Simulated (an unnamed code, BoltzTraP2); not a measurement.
# Band extrema and thermoelectric coefficients of CsCuCl2 (invented, CuAu-ordered zincblende type), part 3 of 3

Wanted: the gap, valleys, effective masses and constant-relaxation-time transport of CsCuCl2 (invented, CuAu-ordered zincblende type).

unnamed code; DFT LDA, scalar-relativistic, plane waves, PAW.

So far, hole density-of-states mass at 300 K (m_e): step 9 (transport from the interpolated bands) 13.3.

## Step 10: The same bands in BoltzTraP2

BoltzTraP2 reads the same dense bands, as an independent check.

This step: DFT LDA, scalar-relativistic, plane waves, PAW; rigid bands, constant relaxation time (BoltzTraP2 26.3.1).

Command:

```bash
$ btp2 -vv -n 2 interpolate -m 3 -e -0.1 -E 0.1 boltztrap.boltztrap
$ btp2 -vv -n 2 integrate interpolation.bt2 300:801:250
```

Numbers of over 12 decimals in the logs are rounded to 6 here.

What it wrote:

```text
[... loader messages cut ...]
INFO    │ successfully loaded a VASP calculation
INFO    │ Fermi energy: 0.211098
INFO    │ Number of independent second-order linear response tensors: 2
INFO    │ Nvalence (before BANDANA) = 42.0
INFO    │ BANDANA output
INFO    │ 16 0.140357 0.149976 True
INFO    │ 17 0.142292 0.155423 True
INFO    │ 18 0.142292 0.183806 True
INFO    │ 19 0.163764 0.184373 True
INFO    │ 20 0.169144 0.192638 True
INFO    │ 21 0.229553 0.323537 True
INFO    │ 22 0.284192 0.358852 True
INFO    │ Nvalence (after BANDANA chops off low and high lying bands) = 10.0
INFO    │ there are 216 irreducible k points in the input
INFO    │ 648 irreducible k points have been requested
INFO    │ 16 unique rotations
INFO    │ 10368 total k points in the sphere
INFO    │ 811 irreducible k points have been generated
INFO    │ the interpolation took 0.1 s
INFO    │ about to save the results to <dir>
INFO    │ saving the results took 0.0375 s
INFO    │ successfully loaded a BT2 calculation
INFO    │ Fermi energy: 0.211098
INFO    │ sucessfully loaded interpolation.bt2
INFO    │ rebuilding the bands took 0.161 s
INFO    │ computing the DOS took 0.0641 s
INFO    │ smoothing the DOS took 0.000577 s
INFO    │ Temperatures: [300. 550. 800.]
INFO    │ Fermi level from DFT: 0.211098
INFO    │ Refined Fermi level: 0.210926
INFO    │ Intrinsic chemical potential for each T: [0.21092599 0.21092599 0.21092599]
INFO    │ Chemical potentials: [0.16392204 0.16439683 0.16487162 0.1653464  0.16582119 0.16629598
INFO    │  ...
INFO    │ computing the FD moments took 0.101 s
INFO    │ trace output file: interpolation.trace
INFO    │ conductivity/seebeck output file: interpolation.condtens
INFO    │ Hall coefficient output file: interpolation.halltens
INFO    │ JSON output file: interpolation.btj
```

Run time: 3.5 s. Hardware: 2 threads of Intel Xeon Platinum 8375C at 2.90GHz (Ice Lake), shared host; peak memory 0.69 GiB; 3.7 s of CPU time.

Resolved: 1.6 or more steps of the interpolation mesh to the thermal or Fermi wavevector, and some 400 points in the thermal shell; interpolated between the rows of .condtens and .halltens to the stated doping; y agrees with x. Transport, by row:

```tsv
T (K)	doping (cm^-3, + holes)	mu - E_VBM (eV)	S x (uV/K)	S z (uV/K)	sigma/tau x (1/(Ω m s))	sigma/tau z (1/(Ω m s))	kappa_e/tau x (W/(m K s))	kappa_e/tau z (W/(m K s))	R_H xyz, B along z (cm³/C)	resolved by the mesh
300	-1.00e21	1.719	-16.8	-15.9	5.25e19	3.53e19	3.34e14	2.43e14	-0.00535	no
300	-3.00e20	1.368	-35.2	-23.2	1.91e19	1.38e19	1.25e14	9.90e13	-0.0198	no
300	-1.00e20	1.189	-64.3	-53.1	6.80e18	5.30e18	4.64e13	3.46e13	-0.0619	no
300	-3.00e19	1.086	-121.2	-109.1	2.22e18	1.75e18	1.31e13	1.05e13	-0.204	no
300	-1.00e19	1.032	-187.1	-192.2	7.35e17	5.80e17	4.71e12	3.22e12	-0.632	no
300	-1.00e18	0.9591	-372.5	-385.7	7.47e16	5.52e16	4.33e11	2.98e11	-6.32	no
300	1.00e18	0.1836	795.7	798.7	7.54e15	2.35e15	2.78e10	8.38e9	2.29	yes
300	1.00e19	0.124	597.4	600.3	7.54e16	2.35e16	2.80e11	8.40e10	0.229	yes
300	3.00e19	0.0954	502.8	505.7	2.26e17	7.04e16	8.40e11	2.52e11	0.0758	yes
300	1.00e20	0.0637	399.3	402.2	7.50e17	2.34e17	2.80e12	8.37e11	0.0223	yes
300	3.00e20	0.0339	305.1	308.1	2.23e18	6.95e17	8.39e12	2.49e12	0.00697	yes
300	1.00e21	-0.0026	202.7	205.5	7.16e18	2.25e18	2.81e13	8.17e12	0.00155	yes
550	-1.00e21	1.714	-28.7	-20.7	4.95e19	3.42e19	6.40e14	4.29e14	-0.0057	yes
550	-3.00e20	1.362	-55.3	-50.1	1.83e19	1.36e19	2.26e14	1.73e14	-0.0202	no
550	-1.00e20	1.178	-98.4	-98.6	6.70e18	5.09e18	7.86e13	6.02e13	-0.0619	no
550	-3.00e19	1.063	-176.6	-174.1	2.13e18	1.64e18	2.25e13	1.75e13	-0.206	no
550	-1.00e19	0.9927	-262.1	-260.9	7.20e17	5.56e17	7.41e12	5.60e12	-0.621	no
550	-1.00e18	0.8746	-455.4	-456.4	7.24e16	5.56e16	7.35e11	5.43e11	-6.23	no
550	1.00e18	0.3725	837.4	826.8	6.46e15	1.98e15	4.42e10	1.17e10	-0.767	yes
550	1.00e19	0.2633	639.7	629.8	6.46e16	1.98e16	4.00e11	8.20e10	-0.0754	yes
550	3.00e19	0.211	545.1	535.1	1.94e17	5.94e16	1.20e12	2.45e11	-0.0257	yes
550	1.00e20	0.1534	441.3	431.2	6.44e17	1.97e17	4.01e12	8.18e11	-0.00824	yes
550	3.00e20	0.0998	346.4	335.9	1.92e18	5.88e17	1.21e13	2.45e12	-0.00327	yes
550	1.00e21	0.0372	241.9	229.7	6.26e18	1.91e18	4.12e13	8.18e12	-0.00155	yes
800	-1.00e21	1.707	-41.6	-27.8	4.88e19	3.33e19	9.29e14	5.64e14	-0.00575	yes
800	-3.00e20	1.352	-77.4	-73.1	1.79e19	1.34e19	3.15e14	2.32e14	-0.0203	yes
800	-1.00e20	1.161	-134.4	-133.3	6.52e18	4.97e18	1.07e14	7.97e13	-0.0619	no
800	-3.00e19	1.03	-220.8	-219.2	2.05e18	1.57e18	3.11e13	2.36e13	-0.206	yes
800	-1.00e19	0.9391	-309.8	-308.5	6.94e17	5.32e17	1.03e13	7.74e12	-0.62	yes
800	-1.00e18	0.7767	-495	-498.1	7.35e16	5.62e16	1.68e12	9.73e11	-5.87	yes
800	1.00e18	0.5652	280.7	-119.9	9.71e15	4.43e15	4.78e12	2.21e12	-16.8	yes
800	1.00e19	0.4097	655	614	5.98e16	1.72e16	1.33e12	6.41e11	-0.295	yes
800	3.00e19	0.3338	569.2	542.4	1.78e17	5.08e16	1.97e12	4.32e11	-0.0865	yes
800	1.00e20	0.2502	466.4	441	5.93e17	1.69e17	5.79e12	8.64e11	-0.0259	yes
800	3.00e20	0.1728	371.6	345.8	1.77e18	5.02e17	1.73e13	2.45e12	-0.00902	yes
800	1.00e21	0.0836	267.2	239.2	5.82e18	1.63e18	5.90e13	8.18e12	-0.00312	yes
```

Where its mesh resolves the carriers it lies within 2 µV/K of the own sums, in the mean over directions.

## Step 11: Summary of results

| Item | Value |
| --- | --- |
| gap | 1.004 eV, indirect |
| valence-band maximum | Γ–M at 0.29 |
| conduction-band minimum | Γ |
| electron masses (mₑ) | 0.355, 0.355, 0.459 |
| hole masses (mₑ) | 1.7, 6.53, 7.63 |
| hole valleys | 4 |
| Seebeck coefficient at 300 K, n-type 1e19 cm⁻³ (x, y, z) | -186, -186, -187 µV/K |
| Seebeck coefficient at 300 K, p-type 1e19 cm⁻³ (x, y, z) | 598, 598, 602 µV/K |

CsCuCl2 (invented, CuAu-ordered zincblende type) has an indirect gap of 1.00 eV at this level, from Γ–M at 0.29 to Γ, with conductivity masses of 0.38 mₑ (from the curvature) for electrons and 3.4 mₑ for holes. At 1e20 cm⁻³ and 300 K the power factor over τ is larger for holes, by a factor of 4.6; equal relaxation times are assumed, which favours heavy bands. At low doping and high temperature, carriers excited across this gap cut the Seebeck coefficient and raise the Lorenz number. BoltzTraP2 and the finer own interpolation differ by 1 µV/K in the median over 6 shared points, 1 at most. Between 1e17 and 1e18 cm⁻³ the Seebeck coefficient of holes falls by 198 µV/K, the (k/e) ln 10 = 198 µV/K a decade of a non-degenerate gas. At 300 K and 1e18 cm⁻³ the holes give a Lorenz number of 1.22e-8 V²/K², against 1.86e-8 for one parabolic band: bands that are flat along one direction or narrow against kT pull it down (1.49e-8 in two dimensions). Holes this heavy tend to trap themselves as small polarons, for which band transport fails. Semilocal functionals usually give gaps that are too small, and light masses that are too light along with them. Spin–orbit coupling is left out, which can shift and split bands of the heavier elements. The structure was built on a prototype and is not known to exist; its stability against other structures was not tested.

[Launcher and loader lines and one remark on files are left out of these logs.]

[Logs are printed without paths, hosts, clocks, repeated set-up lines and the standing remarks that a program may print on its own settings, such as how far it seeks lower states.]

[Hosts, paths, dates, database ids (printed as entryN), source tags and the programs' standing remarks are cut or masked in the printed files.]
